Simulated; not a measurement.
**1T-SbSI bilayer (AB) in a perpendicular field**

Wanted: the out-of-plane response of the 1T-SbSI bilayer (AB). A positive field points along +c.

Main program and level: unnamed code; plane-wave DFT, PBE-D3(BJ), built-in PAW, in the first sound run; inputs show where later runs differ.

### Step 1. The structure

The cell holds 6 atoms: 2 I, 2 Sb and 2 S. Its edges and angles: a = 4.137 Å, b = 4.137 Å, c = 48.794 Å, α = 90.0°, β = 90.0°, γ = 120.0°. Regions: layer 1: 1T-SbSI, 3 atoms (1 I, 1 Sb and 1 S); layer 2: 1T-SbSI, 3 atoms (1 I, 1 Sb and 1 S). Vacuum lies along c.

### Step 2. Relaxing the slab

The starting cell is a guess, so the in-plane lattice and the atoms are relaxed first, with the slab cut off from its images along the normal.

input.yaml reads:

```yaml
crystal:
  lattice:
    - [4.137, 0.0, 0.0]
    - [-2.0685, 3.5827470955, 0.0]
    - [0.0, 0.0, 48.7938528992]
  atoms:
    - { symbol: I, position: [0.6666666667, 0.3333333333, 0.4088629779] }
    - { symbol: Sb, position: [0.0, 0.0, 0.4456730018] }
    - { symbol: S, position: [0.3333333333, 0.6666666667, 0.4677213439] }
    - { symbol: I, position: [0.0, 0.0, 0.5322786561] }
    - { symbol: Sb, position: [0.3333333333, 0.6666666667, 0.56908868] }
    - { symbol: S, position: [0.6666666667, 0.3333333333, 0.5911370221] }
  periodic: [true, true, false]
kpoints:
  mp_grid: { grid: [12, 12, 1] }
hamiltonian:
  xc: pbe
  dispersion: d3bj
scf:
  occupations: { method: fermi_dirac, width: 0.05 }
  convergence: { dr2_threshold: 1.0e-09 }
relax:
  f_tol: 0.004
  max_steps: 90
  cell: {}
output:
  write_potential: true
  write_density: true
  volumetric_format: npy
```

On the command line:

```
$ dft run input.yaml --threads 4 --pin off --max-ram 6144MiB --backend cpu --events-out ev --progress --plain --runs-dir out
```

Numbers of over 12 decimals in the logs are rounded to 6 here.

Log:

```text
Warning: relax.cell: scf.convergence.dr2_threshold = 1e-9 eV is looser than the 1.68077736501e-10 eV advised for a relaxation that steers and ends on the stress (1e-10 eV for each atom of the cell: 6, times the square of relax.cell.stress_2d_tol = 0.05 N/m over 18.9 Å (the atoms' height at the walk's start and 5 Å past either face), 2.646e-2 GPa, over a crystal's default 0.05). What an SCF threshold leaves in a stress goes as its square root, and in the free energy as the threshold itself, and one threshold admits the most on a small cell: [figures from the program's tests cut] Set scf.convergence.dr2_threshold to 1.68077736501e-10 eV or tighter. [rest of the remark cut]
Engine: dft, x86_64-unknown-linux-gnu
Pseudopotentials: kind: paw
Pseudopotential: I, paw, valence charge 17, recommended cutoff 420 eV (normal), I.paw
Pseudopotential: Sb, paw, valence charge 15, recommended cutoff 420 eV (normal), Sb.paw
Pseudopotential: S, paw, valence charge 6, recommended cutoff 420 eV (normal), S.paw
Functional definition: PBE
  parameter kappa = 0.804
  parameter beta = 0.066725
  exchange = pbe_x(kappa = kappa, mu = beta*pi^2/3)
  correlation = pbe_c(beta = beta)
Crystal: 6 atoms, lattice volume = 723.214 Å³
Basis set: ecut = 420 eV, 13939 PW (Γ), exchange–correlation on 60×60×720 points (8 copies of the dense FFT grid, shifted against one another)
Bands: 46, of which v1, the nominal top of the filled ones, is band 38 counted from 1 (37 counted from 0)
Symmetry: 6 space group operations
Space group: P3m1 (ITA 156), of the structure as read, at distance tolerance 9.0e-5 Å
k-points: 19 of 144 (time reversal used)
Non-local potential: I, projectors of the file, l = 0: 2, l = 1: 2, l = 2: 2, l = 3: 2
Non-local potential: Sb, projectors of the file, l = 0: 2, l = 1: 2, l = 2: 2, l = 3: 2
Non-local potential: S, projectors of the file, l = 0: 2, l = 1: 2, l = 2: 2
PAW form: soft (Blöchl's): semilocal exchange-correlation on the pseudo side does not see the compensation charge
PAW one-centre angular grid: I, 590 points (default); XC on 64 Gauss nodes
PAW one-centre angular grid: Sb, 590 points (default); XC on 64 Gauss nodes
PAW one-centre angular grid: S, 110 points (default); XC on 64 Gauss nodes
Initial density: superposition of atomic densities (neutral atoms: chi_scale 0, normalization atom), corrected by the library's trained network
Initial wavefunctions: pseudopotential atomic-orbital guess
Functional: x = pbe(κ = 0.804, μ = 0.219515), c = pbe(β = 0.066725)
SCF iter   1: F=—  HF=-29801.508110 eV  |F-HF|=—  |Δ(HF+E_count)|=         —  Δρ=1.06e-3  dr2=1.11e-1  ethr=1.77e-3  ⟨swp⟩=20.6  Hψ=6103  notcnv=0  defer=5
preconditioner: auto → Resta (q_TF=auto, 1.874 Å⁻¹)  ε∞=1.8  [insulator: Δε(μ)=0.817 eV  Ē_g=9.170 eV  σ=0.050 eV  W_gap=1.00  n_scr=94 (ndim 8)  ℏωp=8.3 eV  f_vac=0.742  D(μ)=0.00/eV (n_scr^D=0)  ε∞_Penn≈1.8  vacuum switching on, ρ_ref=6.1e-3 e/Å³]
SCF iter   2: F=—  HF=-29801.524361 eV  |F-HF|=—  |Δ(HF+E_count)|=   1.63e-2  Δρ=2.06e-3  dr2=3.58e-1  ethr=1.46e-4  ⟨swp⟩=5.3  Hψ=2068  notcnv=0  defer=33
preconditioner: auto → LDOS  [metal: Δε(μ)=0.125 eV  Ē_g=9.159 eV  σ=0.050 eV  W_gap=0.44  n_scr=94 (ndim 8)  ℏωp=8.3 eV  f_vac=0.742  D(μ)=0.23/eV (n_scr^D=2)  β→1.0]
SCF iter   3: F=—  HF=-29801.505647 eV  |F-HF|=—  |Δ(HF+E_count)|=   1.87e-2  Δρ=1.25e-3  dr2=1.04e-1  ethr=1.46e-4  ⟨swp⟩=5.8  Hψ=1957  notcnv=0  defer=34
SCF iter   4: F=—  HF=-29801.494688 eV  |F-HF|=—  |Δ(HF+E_count)|=   1.10e-2  Δρ=5.34e-4  dr2=1.29e-2  ethr=1.37e-4  ⟨swp⟩=3.6  Hψ=1344  notcnv=0  defer=30
SCF iter   5: F=—  HF=-29801.492993 eV  |F-HF|=—  |Δ(HF+E_count)|=   1.70e-3  Δρ=2.10e-4  dr2=2.07e-3  ethr=1.70e-5  ⟨swp⟩=3.1  Hψ=1383  notcnv=0  defer=30
SCF iter   6: F=—  HF=-29801.492869 eV  |F-HF|=—  |Δ(HF+E_count)|=   1.24e-4  Δρ=5.31e-5  dr2=4.50e-5  ethr=2.72e-6  ⟨swp⟩=2.6  Hψ=1230  notcnv=0  defer=30
SCF iter   7: F=—  HF=-29801.492826 eV  |F-HF|=—  |Δ(HF+E_count)|=   4.32e-5  Δρ=2.15e-5  dr2=4.54e-6  ethr=5.92e-8  ⟨swp⟩=3.1  Hψ=1641  notcnv=0  defer=30
SCF iter   8: F=—  HF=-29801.492861 eV  |F-HF|=—  |Δ(HF+E_count)|=   3.55e-5  Δρ=6.99e-6  dr2=4.21e-7  ethr=5.97e-9  ⟨swp⟩=3.4  Hψ=1571  notcnv=0  defer=30
SCF iter   9: F=—  HF=-29801.492862 eV  |F-HF|=—  |Δ(HF+E_count)|=   3.36e-7  Δρ=2.23e-6  dr2=6.94e-8  ethr=5.53e-10  ⟨swp⟩=3.4  Hψ=1623  notcnv=0  defer=30
SCF iter  10: F=—  HF=-29801.492862 eV  |F-HF|=—  |Δ(HF+E_count)|=   3.63e-8  Δρ=5.78e-7  dr2=5.10e-9  ethr=9.13e-11  ⟨swp⟩=2.9  Hψ=1315  notcnv=0  defer=30
SCF iter  11: F=-29801.492862 eV  HF=-29801.492862 eV  |F-HF|=1.04e-9  |Δ(HF+E_count)|=   2.02e-9  Δρ=1.86e-7  dr2=3.13e-10  ethr=1.32e-12  ⟨swp⟩=12.6  Hψ=6436  notcnv=0
SCF 1 converged in 11 iterations: F = -29801.492862 eV  dr2 = 3.13e-10
  greatest PAW one-centre occupation: 0.999 electrons in one spin orbital (limit 2), on the I atom at site 3 (counted from 0), in its partial waves of l = 2
relax step   1: F+E_penalty+E_count = -29801.49286182 eV  Δ(F+E_penalty+E_count) = +0.000e0 eV  max|allowed force component| = 1.794e0 eV/Å  Δτ_max = 0.0000 Å  P = +4.718 N/m  Ω = 723.214 Å³  fix = [c, alpha, beta]  reactions: c +0.000 N/m  (11 SCF iters, accepted)
Crystal: 6 atoms, lattice volume = 727.932 Å³
Basis set: ecut = 420 eV, 14041 PW (Γ), exchange–correlation on 60×60×720 points (8 copies of the dense FFT grid, shifted against one another)
Initial density: handed on by an earlier stage of this run
Initial wavefunctions: those handed on with the density
iter 1 solved again at ethr=9.46e-4 eV; its pass at ethr=3.10e-3 eV (dr2=7.19e-1 eV) is discarded
SCF iter   1: F=—  HF=-29802.185640 eV  |F-HF|=—  |Δ(HF+E_count)|=         —  Δρ=3.68e-3  dr2=7.10e-1  ethr=9.46e-4  ⟨swp⟩=2.1  Hψ=5849  notcnv=0
preconditioner: auto → Resta (q_TF=auto, 1.872 Å⁻¹)  ε∞=1.9  [insulator: Δε(μ)=0.856 eV  Ē_g=8.803 eV  σ=0.050 eV  W_gap=1.00  n_scr=94 (ndim 8)  ℏωp=8.3 eV  f_vac=0.735  D(μ)=0.00/eV (n_scr^D=0)  ε∞_Penn≈1.9  vacuum switching on, ρ_ref=5.6e-3 e/Å³]
SCF iter   2: F=—  HF=-29802.410518 eV  |F-HF|=—  |Δ(HF+E_count)|=   2.25e-1  Δρ=6.08e-3  dr2=3.89e0  ethr=9.35e-4  ⟨swp⟩=5.6  Hψ=2468  notcnv=0  defer=24  recentre
SCF iter   3: F=—  HF=-29802.119949 eV  |F-HF|=—  |Δ(HF+E_count)|=   2.91e-1  Δρ=2.05e-3  dr2=8.93e-2  ethr=9.35e-4  ⟨swp⟩=4.2  Hψ=1550  notcnv=0  defer=32
SCF iter   4: F=—  HF=-29802.109510 eV  |F-HF|=—  |Δ(HF+E_count)|=   1.04e-2  Δρ=6.22e-4  dr2=1.74e-2  ethr=1.18e-4  ⟨swp⟩=3.4  Hψ=1576  notcnv=0  defer=34
[...]
SCF iter  12: F=—  HF=-29802.218007 eV  |F-HF|=—  |Δ(HF+E_count)|=   1.66e-9  Δρ=1.51e-7  dr2=1.00e-9  ethr=8.62e-12  ⟨swp⟩=2.6  Hψ=1315  notcnv=0  defer=28
SCF iter  13: F=-29802.218007 eV  HF=-29802.218007 eV  |F-HF|=3.64e-12  |Δ(HF+E_count)|=  2.22e-10  Δρ=6.33e-8  dr2=6.82e-11  ethr=1.32e-12  ⟨swp⟩=10.5  Hψ=5419  notcnv=0
SCF 3 converged in 13 iterations: F = -29802.218007 eV  dr2 = 6.82e-11
relax step   3: F+E_penalty+E_count = -29802.21800676 eV  Δ(F+E_penalty+E_count) = -1.100e-1 eV  max|allowed force component| = 1.820e-1 eV/Å  Δτ_max = 0.1934 Å  P = -1.155 N/m  Ω = 707.567 Å³  energy of the carried Pulay correction = +5.723e-4 eV  fix = [c, alpha, beta]  reactions: c -0.000 N/m  (13 SCF iters, accepted)
[...]
relax step   4: F+E_penalty+E_count = -29802.26379611 eV  Δ(F+E_penalty+E_count) = -4.579e-2 eV  max|allowed force component| = 1.485e-1 eV/Å  Δτ_max = 0.1948 Å  P = -0.380 N/m  Ω = 686.270 Å³  energy of the carried Pulay correction = +1.372e-3 eV  fix = [c, alpha, beta]  reactions: c -0.000 N/m  (14 SCF iters, accepted)
[...]
relax step   5: F+E_penalty+E_count = -29802.26797209 eV  Δ(F+E_penalty+E_count) = -4.176e-3 eV  max|allowed force component| = 2.323e-2 eV/Å  Δτ_max = 0.0414 Å  P = -0.008 N/m  Ω = 683.784 Å³  energy of the carried Pulay correction = +1.467e-3 eV  fix = [c, alpha, beta]  reactions: c -0.000 N/m  (11 SCF iters, accepted)
[...]
relax step   6: F+E_penalty+E_count = -29802.26815410 eV  Δ(F+E_penalty+E_count) = -1.820e-4 eV  max|allowed force component| = 3.404e-3 eV/Å  Δτ_max = 0.0114 Å  P = +0.013 N/m  Ω = 683.668 Å³  energy of the carried Pulay correction = +1.471e-3 eV  fix = [c, alpha, beta]  reactions: c +0.000 N/m  (10 SCF iters, accepted)
Basis set: ecut = 420 eV, 13423 PW (Γ), exchange–correlation on 54×54×720 points (8 copies of the dense FFT grid, shifted against one another)
Initial wavefunctions: pseudopotential atomic-orbital guess (no wavefunctions were taken with the density)
iter 1 solved again at ethr=3.28e-6 eV; its pass at ethr=3.10e-3 eV (dr2=2.49e-3 eV) is discarded
SCF iter   1: F=—  HF=-29802.266731 eV  |F-HF|=—  |Δ(HF+E_count)|=         —  Δρ=2.32e-5  dr2=5.98e-7  ethr=3.28e-6  ⟨swp⟩=5.0  Hψ=8935  notcnv=0
eigensolver tolerance schedule: the retry pair's looser diagonalisation over-reported the residual by 4167.35 of it (diagonalisation noise at an unbounded share of the residual, at the tolerance the schedule requests for it); recorded, not acted on — ethr = c·dr2/N_el stays at c = 1.0e-1
preconditioner: auto → Resta (q_TF=auto, 1.892 Å⁻¹)  ε∞=2.0  [insulator: Δε(μ)=1.318 eV  Ē_g=8.726 eV  σ=0.050 eV  W_gap=1.00  n_scr=82 (ndim 8)  ℏωp=8.5 eV  f_vac=0.719  D(μ)=0.00/eV (n_scr^D=0)  ε∞_Penn≈2.0  vacuum switching on, ρ_ref=5.5e-3 e/Å³]
SCF iter   2: F=—  HF=-29802.266766 eV  |F-HF|=—  |Δ(HF+E_count)|=   3.54e-5  Δρ=1.11e-5  dr2=4.07e-7  ethr=7.86e-10  ⟨swp⟩=5.2  Hψ=2915  notcnv=0
SCF iter   3: F=—  HF=-29802.266767 eV  |F-HF|=—  |Δ(HF+E_count)|=   4.68e-7  Δρ=6.91e-6  dr2=2.59e-6  ethr=5.36e-10  ⟨swp⟩=2.4  Hψ=1409  notcnv=0  recentre
SCF iter   4: F=—  HF=-29802.266767 eV  |F-HF|=—  |Δ(HF+E_count)|=   1.44e-7  Δρ=2.45e-6  dr2=3.47e-8  ethr=5.36e-10  ⟨swp⟩=2.9  Hψ=1184  notcnv=0
SCF iter   5: F=—  HF=-29802.266767 eV  |F-HF|=—  |Δ(HF+E_count)|=   1.70e-8  Δρ=7.79e-7  dr2=1.36e-8  ethr=4.56e-11  ⟨swp⟩=2.8  Hψ=1356  notcnv=0
SCF iter   6: F=—  HF=-29802.266767 eV  |F-HF|=—  |Δ(HF+E_count)|=  1.75e-10  Δρ=4.75e-7  dr2=4.60e-9  ethr=1.79e-11  ⟨swp⟩=2.5  Hψ=1151  notcnv=0
SCF iter   7: F=-29802.266767 eV  HF=-29802.266767 eV  |F-HF|=1.60e-10  |Δ(HF+E_count)|=  5.09e-11  Δρ=2.19e-7  dr2=5.09e-10  ethr=1.32e-12  ⟨swp⟩=13.8  Hψ=6993  notcnv=0
SCF 7 converged in 7 iterations: F = -29802.266767 eV  dr2 = 5.09e-10
relax step   7: F+E_penalty+E_count = -29802.26676672 eV  Δ(F+E_penalty+E_count) = +1.387e-3 eV  max|allowed force component| = 3.398e-3 eV/Å  Δτ_max = 0.0000 Å  P = +0.011 N/m  Ω = 683.668 Å³  fix = [c, alpha, beta]  reactions: c +0.000 N/m  stress off target by 1.14e-2 N/m on what of the cell is left free  SCF on the basis re-selected at this cell (its energy is not comparable with the rows above)  (7 SCF iters)
basis re-selected at this cell: Δ(F+E_penalty+E_count) = +1.387e-3 eV, ΔP = -0.001 N/m vs the last step (what re-selecting the basis moved, of the pressure what is left beyond the Pulay correction that the steps carried, after the strain that the cell walked since its last selection, with what the two solves' SCF thresholds leave and, on support functions, any second-order correction that the steps lacked; it is no measure of the basis error at this ecutwfc). The dense FFT grid was sized anew with the basis: this SCF ran on 27×27×360 points, the steps before it on 30×30×360, so part of this shift can come from that change (see relax.cell in the input reference). [rest of the remark cut]
SCF converged after 7 iterations
Free energy (F): -29802.266767 eV
Harris-Foulkes:  -29802.266767 eV  (|F-HF|=1.60e-10)
Internal energy: -29802.266766 eV  (E = F + TS)
E sigma→0 (E₀):  -29802.266767 eV
Entropy (-TS):   -0.000000 eV (-0.000 meV/atom)
Fermi energy:    -4.956874 eV
--- Per-component energies (eV) ---
  E_band       = -2094.615323
  E_kinetic    = 1000.382411
  E_local      = -308711.677338  (includes V_loc(G=0)·N_el)
  E_nonlocal   = 596.482783
  E_hartree    = 153731.887904
  E_xc         = -726.010299
  E_vxc        = -622.446971  (∫ρ·V_xc dr)
  E_paw        = -19977.801349  (= ΣΔE_a)
  E_vpaw       = -1821.137621  (= ΣTr[D̂ρ^β])
  E_aug_tail   = -0.000026  (compensation charges beyond the density's cutoff)
  E_ewald      = 144286.280280
  E_disp       = -1.811135  (pairwise vdW)
  E_smearing   = -0.000000  (= −TS)
  E_closure    = 0.000000  (closes the sum)
  Σ components = -29802.266767   (vs F -29802.266767, Δ=0.00e0)
--- Forces (eV/Å), atoms counted from 1 ---
  atom   1  I     -0.00000000    -0.00000000    -0.00034657
  atom   2  Sb    -0.00000000    -0.00000000    -0.00339851
  atom   3  S      0.00000000     0.00000000     0.00108167
  atom   4  I     -0.00000000    -0.00000000     0.00335361
  atom   5  Sb    -0.00000000    -0.00000000    -0.00290793
  atom   6  S      0.00000000     0.00000000     0.00221645
  max |Σ_I F_I| component: 1.28e-6 eV/Å
--- 2D stress c σ (N/m, compression-positive) ---
        0.011392       0.000000      -0.000000
        0.000000       0.011392      -0.000000
       -0.000000      -0.000000       0.000000
  P = ½ c Tr σ = 0.0114 N/m
--- Band table (eV; the first three rows and the last of 19) ---
  k-point 0: bands = [... 34 lower, -6.5247, -6.2466, -6.2466, -6.1514, -4.3715, -3.9088, -3.6598, -3.6598, ... 4 higher]
  k-point 1: bands = [... 34 lower, -6.5558, -6.2740, -6.1820, -5.8914, -4.2032, -3.8445, -3.5978, -3.5411, ... 4 higher]
  k-point 2: bands = [... 34 lower, -6.6536, -6.3625, -5.9842, -5.7165, -4.1622, -3.7963, -3.2535, -3.1507, ... 4 higher]
  k-point 18: bands = [... 34 lower, -7.4790, -7.3741, -6.3488, -6.0679, -2.8988, -2.8500, -2.4556, -2.3527, ... 4 higher]
  the weakly bound empty levels are not read free of the cell's end (no_gap_told)
--- Relaxed structure (6 steps of the walk, 6 accepted, 1 SCFs on fresh bases) ---
  F+E_penalty+E_count = -29802.26676672 eV   max|allowed force component| = 3.398e-3 eV/Å   (the final SCF, on the basis selected at the relaxed cell)
  cell:  # Å, volume = 683.6677 Å³
    - [4.022302, -8.489373237079052e-18, 0]
    - [-2.011151, 3.483416, 0]
    - [0, 0, 48.7938528992]
  atoms:
    - { symbol: I, position: [0.666667, 0.333333, 0.396518] }
    - { symbol: Sb, position: [4.51473148869949e-18, 0, 0.440501] }
    - { symbol: S, position: [0.333333, 0.666667, 0.467780] }
    - { symbol: I, position: [6.157309803177323e-19, 0, 0.531573] }
    - { symbol: Sb, position: [0.333333, 0.666667, 0.575544] }
    - { symbol: S, position: [0.666667, 0.333333, 0.602845] }
```

Wall time 2 min (4 threads of Intel Xeon Platinum 8259CL at 2.50GHz (Skylake/Cascade Lake), shared host); peak memory 1.7 GiB.

Step by step:

| step | energy less that of the first step (eV) | largest force component (eV/Å) | volume (Å³) |
| --- | --- | --- | --- |
| 1 | 0.0000 | 1.7936 | 723.21 |
| 2 | -0.6152 | 0.4376 | 727.93 |
| 3 | -0.7251 | 0.1820 | 707.57 |
| 4 | -0.7709 | 0.1485 | 686.27 |
| 5 | -0.7751 | 0.0232 | 683.78 |
| 6 | -0.7753 | 0.0034 | 683.67 |
| 7* | -0.7739 | 0.0034 | 683.67 |

Relaxation steps marked * repeat the geometry before them on a plane-wave basis chosen anew for their cell, so energy and pressure can jump there.

The run keeps the 6 symmetry operations that it works with, so distortions that break them were not tested.

| cell as run | before | after | change |
| --- | --- | --- | --- |
| a (Å) | 4.137 | 4.022 | -2.8 % |
| b (Å) | 4.137 | 4.022 | -2.8 % |

The atoms that moved most (Å, along periodic axes as changes of fractional coordinates times the final cell, across vacuum about the mean position):

| atom | dx | dy | dz | length |
| --- | --- | --- | --- | --- |
| I1 | 0.000 | 0.000 | -0.602 | 0.602 |
| S6 | 0.000 | 0.000 | 0.571 | 0.571 |
| Sb5 | 0.000 | 0.000 | 0.315 | 0.315 |
| Sb2 | 0.000 | 0.000 | -0.252 | 0.252 |
| I4 | 0.000 | 0.000 | -0.034 | 0.034 |

The relaxed structure:

```xyz
6
Lattice="4.0223 0.0000 0.0000 -2.0112 3.4834 0.0000 0.0000 0.0000 48.7939" Properties=species:S:1:pos:R:3
I     2.0112    1.1611   19.3477
Sb    0.0000    0.0000   21.4938
S     0.0000    2.3223   22.8248
I     0.0000    0.0000   25.9375
Sb    0.0000    2.3223   28.0830
S     2.0112    1.1611   29.4151
```

The lattice constant a goes from 4.137 to 4.022 Å.

[end of part 1 of 3]

[Logs are printed without paths, hosts, clocks, repeated set-up lines and the standing remarks that a program may print on its own settings, such as how far it seeks lower states.]

[Hosts, paths, dates, database ids (printed as entryN), source tags and the programs' standing remarks are cut or masked in the printed files.]

[Maps of the electrostatic potential energy from the program leave out the sawtooth potential of an applied field or a dipole correction, so their vacuum need not be flat; planar profiles and work functions include it.]
